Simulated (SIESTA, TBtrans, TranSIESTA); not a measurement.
# Green-function transport: 7 atomic layers of AlP(001), P-terminated, between Al(100) leads (relaxed at zero bias, lead layers held), part 3 of 4

Which level of theory is enough for the transmission of 7 atomic layers of AlP(001), P-terminated, between Al(100) leads (relaxed at zero bias, lead layers held)? The current runs along the third cell vector; the first and last atoms are layers of the leads.

SIESTA 5.4.2, TranSIESTA 5.4.2 and TBtrans 5.4.2; PBE, numerical atomic orbitals (DZP), PseudoDojo norm-conserving files converted to PSML; other levels are named step by step (the session's first sound run).

So far, conductance (G₀): step 5 (T(E) at 0 V) 0.0722. Also open channels of the lead: step 5 3.17.

## (6) Self-consistent junction, 0 V, case periodic cell

This step: PBE, numerical atomic orbitals (DZP), PseudoDojo norm-conserving files converted to PSML; periodic run of the junction (SIESTA 5.4.2).

Changed here: periodic cell. A periodic run needs no contour and no self-energies in its cycle; at zero bias it agrees with the open one where the leads screen well.

Input file DEV.fdf:

```
SystemLabel DEV
NumberOfAtoms 33
NumberOfSpecies 2
%block ChemicalSpeciesLabel
  1 13 Al
  2 15 P
%endblock ChemicalSpeciesLabel
LatticeConstant 1.0 Ang
%block LatticeVectors
  4.040000 0.000000 0.000000
  0.000000 4.040000 0.000000
  0.000000 0.000000 34.671035
%endblock LatticeVectors
AtomicCoordinatesFormat Ang
%block AtomicCoordinatesAndAtomicSpecies
  0.000000 0.000000 1.010000 1
  2.020000 2.020000 1.010000 1
  2.020000 0.000000 3.030000 1
  0.000000 2.020000 3.030000 1
  0.000000 0.000000 5.050000 1
  2.020000 2.020000 5.050000 1
  2.020000 0.000000 7.070000 1
  0.000000 2.020000 7.070000 1
  -0.000000 0.000000 8.904212 1
  2.020000 2.020000 9.023404 1
  2.020000 0.000000 10.791429 1
  0.000000 2.020000 10.919798 1
  -0.000000 -0.000000 12.450512 2
  2.020000 -0.000000 13.778371 1
  2.020000 2.020000 15.048210 2
  0.000000 2.020000 16.326352 1
  0.000000 0.000000 17.607009 2
  2.020000 0.000000 18.882782 1
  2.020000 2.020000 20.221325 2
  2.020000 0.000000 21.886846 1
  -0.000000 2.020000 21.753527 1
  0.000000 0.000000 23.672955 1
  2.020000 2.020000 23.805596 1
  2.020000 -0.000000 25.671934 1
  0.000000 2.020000 25.685631 1
  0.000000 0.000000 27.601035 1
  2.020000 2.020000 27.601035 1
  2.020000 0.000000 29.621035 1
  0.000000 2.020000 29.621035 1
  0.000000 0.000000 31.641035 1
  2.020000 2.020000 31.641035 1
  2.020000 0.000000 33.661035 1
  0.000000 2.020000 33.661035 1
%endblock AtomicCoordinatesAndAtomicSpecies
XC.Functional GGA
XC.Authors PBE
PAO.BasisSize DZP
PAO.EnergyShift 0.01 Ry
PAO.SplitNorm 0.15
Mesh.Cutoff 250 Ry
ElectronicTemperature 300 K
Spin non-polarized
MaxSCFIterations 200
SCF.MustConverge true
SCF.DM.Tolerance 0.0001
SCF.H.Tolerance 0.001 eV
SCF.Mixer.Method Pulay
SCF.Mixer.Weight 0.05
SCF.Mixer.History 10
WriteMullikenPop 1
%block kgrid.MonkhorstPack
  6 0 0 0.0
  0 6 0 0.0
  0 0 2 0.0
%endblock kgrid.MonkhorstPack
%block TS.Elecs
  Left
  Right
%endblock TS.Elecs
%block TS.Elec.Left
  HS ELEC.TSHS
  DM-init bulk
  chemical-potential Left
  semi-inf-direction -A3
  electrode-position 1
  bulk true
  Eta 0.0001 eV
  Out-of-core true
  tbt.Out-of-core false
%endblock TS.Elec.Left
%block TS.Elec.Right
  HS ELEC.TSHS
  DM-init bulk
  chemical-potential Right
  semi-inf-direction +A3
  electrode-position end -1
  bulk true
  Eta 0.0001 eV
  Out-of-core true
  tbt.Out-of-core false
%endblock TS.Elec.Right
%block TS.ChemPots
  Left
  Right
%endblock TS.ChemPots
%block TS.ChemPot.Left
  mu V/2
  contour.eq
    begin
      C-Left
      T-Left
    end
%endblock TS.ChemPot.Left
%block TS.Contour.C-Left
  part circle
  from -30.0 eV + V/2 to -10 kT + V/2
  points 25
  method g-legendre
%endblock TS.Contour.C-Left
%block TS.Contour.T-Left
  part tail
  from prev to inf
  points 10
  method g-fermi
%endblock TS.Contour.T-Left
%block TS.ChemPot.Right
  mu -V/2
  contour.eq
    begin
      C-Right
      T-Right
    end
%endblock TS.ChemPot.Right
%block TS.Contour.C-Right
  part circle
  from -30.0 eV - V/2 to -10 kT - V/2
  points 25
  method g-legendre
%endblock TS.Contour.C-Right
%block TS.Contour.T-Right
  part tail
  from prev to inf
  points 10
  method g-fermi
%endblock TS.Contour.T-Right
TS.Elecs.Neglect.Principal true
TS.Contours.Eq.Pole 2.5 eV
%block TS.Contours.nEq
  neq
%endblock TS.Contours.nEq
%block TS.Contour.nEq.neq
  part line
  from -|V|/2 - 5 kT to |V|/2 + 5 kT
  delta 0.02 eV
  method mid-rule
%endblock TS.Contour.nEq.neq
Diag.ParallelOverK true
SaveElectrostaticPotential true
DM.UseSaveDM true
SolutionMethod diagon
TS.HS.Save true
```

The run is started by

```
> OMP_NUM_THREADS=1 mpirun -n 4 siesta DEV.fdf > periodic.scf0.out
```

Output:

```text
[...]
initatomlists: Number of atoms, orbitals, and projectors:     33   429   594
siesta: k-grid: Number of k-points = 46
Attempting to read DM from file... Failed...
InitMesh: MESH = 40 x 40 x 360 = 576000
[...]
iscf     Eharris(eV)        E_KS(eV)     FreeEng(eV)     dDmax    Ef(eV) dHmax(eV)
[...]
scf:   17    -2581.933556    -2581.933532    -2581.958229  0.000434 -4.402152  0.003894
   scf:   18    -2581.933561    -2581.933547    -2581.958252  0.000523 -4.402461  0.001759
   scf:   19    -2581.933553    -2581.933551    -2581.958261  0.000336 -4.402695  0.000650
   scf:   20    -2581.933551    -2581.933551    -2581.958261  0.000056 -4.402727  0.000755
[...]
SCF Convergence by DM+H criterion
max |DM_out - DM_in|         :     0.0000557684
max |H_out - H_in|      (eV) :     0.0007546787
SCF cycle converged after 20 iterations
siesta:         Total =   -2581.933551
siesta:         Fermi =      -4.402727
Job completed
```

The job ended after 2.3 min (4 MPI ranks of Arm Neoverse V2, shared host; peak memory 1.7 GiB).

Counted from each run's Fermi level, the end layer's on-site energies lie 0.072 eV from those of the bulk electrode, a step that scatters a little.

## (7) T(E) at 0 V, case periodic cell

This step: PBE, numerical atomic orbitals (DZP), PseudoDojo norm-conserving files converted to PSML; Hamiltonian of the periodic cell between leads' self-energies (TBtrans 5.4.2).

Input file TBT.fdf:

```
TS.Voltage 0 eV
TBT.HS DEV.TSHS
%block TBT.k
  12 0 0 0.0
  0 12 0 0.0
  0 0 1 0.0
%endblock TBT.k
%block TBT.Contour.line
  from -0.62 eV to 0.62 eV
  delta 0.04 eV
  method mid-rule
%endblock TBT.Contour.line
TBT.T.Bulk true
TBT.DOS.Gf true
TBT.T.Eig 0
TBT.Elecs.Eta 0.0001 eV
%include DEV.fdf
```

The run is started by

```
> OMP_NUM_THREADS=1 mpirun -n 4 tbtrans TBT.fdf > periodic.tbt0.out
```

Output:

```text
[set-up: chosen lines alone; mixer, timer, moment and ruler lines and repeats of a warning are left out throughout]
                           *  WELCOME TO TBtrans  *
reinit: Reading from file TBT.fdf
reinit: System Label: DEV
tbt: Number of transport k-points = 74
tbt: Electronic temperature (reference)             =  300.0000 K
tbt: No applied bias
tbt:           >> Electrodes <<
tbt: >> Left
tbt:   Chemical shift                               =    0.000000 eV
tbt:   Electronic temperature                       =  300.000000 K
[...]
tbt:   Electronic temperature                       =  300.000000 K
tbt:   Electrode self-energy imaginary Eta          =  0.1000E-03 eV
ts:              >> TBtrans contour <<
 Left principal cell is perfect!
 Right principal cell is perfect!
Region (17): [A]-device
  [ 9 -- 25 ]
  [ 1 -- 8 ]
  [ 9 -- 14 ]
  [ 26 -- 33 ]
  [ 19 -- 25 ]
Region (3): [TRI] device region
tbt: [memory] sum of electrode and sparse: 23.436 MB
tbt: Estimated file size of DEV.TBT.nc: 3.788 MB
[...]
Currents (ensure entire Fermi function window):
Left -> Right, V [V] / I [A]:  0.00000     V /  0.00000     A
Left -> Right, V [V] / P [W]:  0.00000     V /  0.00000     W
```

Elapsed: 71 s, on 4 MPI ranks; peak memory 0.26 GiB.

One spin. Table of transmission by energy, zero at the Fermi level:

```tsv
energy (eV)	transmission
-0.600	0.0400
-0.560	0.0408
-0.480	0.0423
-0.440	0.0479
-0.360	0.0470
-0.320	0.0522
-0.240	0.0823
-0.200	0.0763
-0.160	0.0715
-0.080	0.0719
-0.040	0.0692
0.000	0.0693
0.040	0.0718
0.080	0.0776
0.160	0.0957
0.200	0.0975
0.240	0.109
0.320	0.151
0.360	0.156
0.440	0.192
0.480	0.220
0.560	0.262
0.600	0.272
```

The conductance is 0.0712 G0, 1.4 % under that of the case PBE, DZP. Per area that is a resistance of 0.0296 Ω µm².

## (8) Self-consistent junction, 0 V, case basis SZP, periodic cell

This step: PBE, numerical atomic orbitals (SZP), PseudoDojo norm-conserving files converted to PSML; periodic run of the junction (SIESTA 5.4.2).

Changed here: basis SZP, periodic cell. A smaller basis is cheaper as a rule and a larger one more complete; the conductance shows what that is worth. The electrode was run again at this level first.

DEV.fdf: that of step 6 with these lines changed.

```diff
@@ -51,3 +51,3 @@
 XC.Authors PBE
-PAO.BasisSize DZP
+PAO.BasisSize SZP
 PAO.EnergyShift 0.01 Ry
```

The run is started by

```
> OMP_NUM_THREADS=1 mpirun -n 4 siesta DEV.fdf > szp.scf0.out
```

Output:

```text
[...]
initatomlists: Number of atoms, orbitals, and projectors:     33   297   594
siesta: k-grid: Number of k-points = 46
Attempting to read DM from file... Failed...
InitMesh: MESH = 40 x 40 x 360 = 576000
[...]
iscf     Eharris(eV)        E_KS(eV)     FreeEng(eV)     dDmax    Ef(eV) dHmax(eV)
[...]
scf:   17    -2572.459733    -2572.459731    -2572.484431  0.000153 -4.410923  0.004903
   scf:   18    -2572.459734    -2572.459733    -2572.484437  0.000225 -4.411148  0.001351
   scf:   19    -2572.459734    -2572.459734    -2572.484438  0.000054 -4.411181  0.001432
   scf:   20    -2572.459732    -2572.459733    -2572.484440  0.000076 -4.411320  0.000676
[...]
SCF Convergence by DM+H criterion
max |DM_out - DM_in|         :     0.0000763307
max |H_out - H_in|      (eV) :     0.0006756653
SCF cycle converged after 20 iterations
siesta:         Total =   -2572.459733
siesta:         Fermi =      -4.411320
Job completed
```

Wall time 84 s (4 MPI ranks); peak memory 1.4 GiB.

Counted from each run's Fermi level, the end layer's on-site energies lie 0.071 eV from those of the bulk electrode, a step that scatters a little. The largest force on an atom between the electrode layers is 0.53 eV/Å.

## (9) Transmission at zero bias, case basis SZP, periodic cell

This step: PBE, numerical atomic orbitals (SZP), PseudoDojo norm-conserving files converted to PSML; Hamiltonian of the periodic cell between leads' self-energies (TBtrans 5.4.2).

TBT.fdf is that of step 7.

The run is started by

```
> OMP_NUM_THREADS=1 mpirun -n 4 tbtrans TBT.fdf > szp.tbt0.out
```

Output:

```text
[set-up: chosen lines alone; mixer, timer, moment and ruler lines and repeats of a warning are left out throughout]
                           *  WELCOME TO TBtrans  *
reinit: Reading from file TBT.fdf
reinit: System Label: DEV
tbt: Number of transport k-points = 74
tbt: Electronic temperature (reference)             =  300.0000 K
tbt: No applied bias
tbt:           >> Electrodes <<
tbt: >> Left
tbt:   Chemical shift                               =    0.000000 eV
tbt:   Electronic temperature                       =  300.000000 K
[...]
tbt:   Electronic temperature                       =  300.000000 K
tbt:   Electrode self-energy imaginary Eta          =  0.1000E-03 eV
ts:              >> TBtrans contour <<
 Left principal cell is perfect!
 Right principal cell is perfect!
Region (17): [A]-device
  [ 9 -- 25 ]
  [ 1 -- 8 ]
  [ 9 -- 14 ]
  [ 26 -- 33 ]
  [ 19 -- 25 ]
Region (3): [TRI] device region
tbt: [memory] sum of electrode and sparse: 13.999 MB
tbt: Estimated file size of DEV.TBT.nc: 2.632 MB
[...]
Currents (ensure entire Fermi function window):
Left -> Right, V [V] / I [A]:  0.00000     V /  0.00000     A
Left -> Right, V [V] / P [W]:  0.00000     V /  0.00000     W
```

Wall time 30 s (4 MPI ranks); peak memory 0.26 GiB.

One spin. Transmission against energy, zero at the Fermi level:

```tsv
energy (eV)	transmission
-0.600	0.0354
-0.560	0.0352
-0.520	0.0369
-0.480	0.0374
-0.440	0.0379
-0.400	0.0433
-0.360	0.0391
-0.320	0.0422
-0.280	0.0478
-0.240	0.0571
-0.200	0.0699
-0.160	0.0661
-0.120	0.0643
-0.080	0.0629
-0.040	0.0617
0.000	0.0605
0.040	0.0618
0.080	0.0688
0.120	0.0710
0.160	0.0808
0.200	0.0820
0.240	0.0877
0.280	0.118
0.320	0.127
0.360	0.132
0.400	0.142
0.440	0.160
0.480	0.183
0.520	0.215
0.560	0.229
0.600	0.243
```

The conductance is 0.0622 G0, 14 % under that of the case PBE, DZP. Per area that is a resistance of 0.0339 Ω µm².

## (10) Self-consistent junction, 0 V, case functional LDA, periodic cell

This step: LDA, numerical atomic orbitals (DZP), PseudoDojo norm-conserving files converted to PSML; periodic run of the junction (SIESTA 5.4.2).

Changed here: functional LDA, periodic cell. The functional moves the levels of the channel against the Fermi level. The electrode was run again at this level first.

DEV.fdf: that of step 8 with these lines changed.

```diff
@@ -49,5 +49,5 @@
 %endblock AtomicCoordinatesAndAtomicSpecies
-XC.Functional GGA
-XC.Authors PBE
-PAO.BasisSize SZP
+XC.Functional LDA
+XC.Authors PW92
+PAO.BasisSize DZP
 PAO.EnergyShift 0.01 Ry
```

The run is started by

```
> OMP_NUM_THREADS=1 mpirun -n 4 siesta DEV.fdf > lda.scf0.out
```

Output:

```text
[...]
initatomlists: Number of atoms, orbitals, and projectors:     33   429   594
siesta: k-grid: Number of k-points = 46
Attempting to read DM from file... Failed...
InitMesh: MESH = 40 x 40 x 360 = 576000
[...]
iscf     Eharris(eV)        E_KS(eV)     FreeEng(eV)     dDmax    Ef(eV) dHmax(eV)
[...]
scf:   17    -2620.975070    -2620.975050    -2621.000847  0.000376 -4.607226  0.004004
   scf:   18    -2620.975079    -2620.975066    -2621.000868  0.000478 -4.607620  0.002347
   scf:   19    -2620.975076    -2620.975071    -2621.000876  0.000338 -4.607939  0.000982
   scf:   20    -2620.975072    -2620.975072    -2621.000877  0.000023 -4.607957  0.000605
[...]
SCF Convergence by DM+H criterion
max |DM_out - DM_in|         :     0.0000234180
max |H_out - H_in|      (eV) :     0.0006054779
SCF cycle converged after 20 iterations
siesta:         Total =   -2620.975072
siesta:         Fermi =      -4.607957
Job completed
```

The job ended after 2.5 min (4 MPI ranks; peak memory 1.7 GiB).

Counted from each run's Fermi level, the end layer's on-site energies lie 0.078 eV from those of the bulk electrode, a step that scatters a little.

## (11) Transmission at zero bias, case functional LDA, periodic cell

This step: LDA, numerical atomic orbitals (DZP), PseudoDojo norm-conserving files converted to PSML; Hamiltonian of the periodic cell between leads' self-energies (TBtrans 5.4.2).

TBT.fdf is that of step 9.

The run is started by

```
> OMP_NUM_THREADS=1 mpirun -n 4 tbtrans TBT.fdf > lda.tbt0.out
```

Output:

```text
[set-up: chosen lines alone; mixer, timer, moment and ruler lines and repeats of a warning are left out throughout]
                           *  WELCOME TO TBtrans  *
reinit: Reading from file TBT.fdf
reinit: System Label: DEV
tbt: Number of transport k-points = 74
tbt: Electronic temperature (reference)             =  300.0000 K
tbt: No applied bias
tbt:           >> Electrodes <<
tbt: >> Left
tbt:   Chemical shift                               =    0.000000 eV
tbt:   Electronic temperature                       =  300.000000 K
[...]
tbt:   Electronic temperature                       =  300.000000 K
tbt:   Electrode self-energy imaginary Eta          =  0.1000E-03 eV
ts:              >> TBtrans contour <<
 Left principal cell is perfect!
 Right principal cell is perfect!
Region (17): [A]-device
  [ 9 -- 25 ]
  [ 1 -- 8 ]
  [ 9 -- 14 ]
  [ 26 -- 33 ]
  [ 19 -- 25 ]
Region (3): [TRI] device region
tbt: [memory] sum of electrode and sparse: 23.386 MB
tbt: Estimated file size of DEV.TBT.nc: 3.788 MB
[...]
Currents (ensure entire Fermi function window):
Left -> Right, V [V] / I [A]:  0.00000     V /  0.00000     A
Left -> Right, V [V] / P [W]:  0.00000     V /  0.00000     W
```

Run time: 83 s. Hardware: 4 MPI ranks; peak memory 0.27 GiB.

One spin. Transmission against energy, zero at the Fermi level:

```tsv
energy (eV)	transmission
-0.600	0.0454
-0.560	0.0470
-0.520	0.0474
-0.480	0.0475
-0.440	0.0502
-0.400	0.0509
-0.360	0.0569
-0.320	0.0576
-0.280	0.0666
-0.240	0.0918
-0.200	0.0835
-0.160	0.0848
-0.120	0.0818
-0.080	0.0823
-0.040	0.0817
0.000	0.0791
0.040	0.0808
0.080	0.0878
0.120	0.0974
0.160	0.103
0.200	0.112
0.240	0.119
0.280	0.161
0.320	0.168
0.360	0.177
0.400	0.190
0.440	0.232
0.480	0.247
0.520	0.274
0.560	0.293
0.600	0.305
```

The conductance is 0.0815 G0, 13 % over that of the case PBE, DZP. Per area that is a resistance of 0.0259 Ω µm².

[end of part 3 of 4]

[Logs are printed without paths, hosts, clocks, repeated set-up lines and the standing remarks that a program may print on its own settings, such as how far it seeks lower states.]

[Hosts, paths, dates, database ids (printed as entryN), source tags and the programs' standing remarks are cut or masked in the printed files.]

[The hand estimate by Mott's formula is printed only where it lies within 25 % of the full integral.]
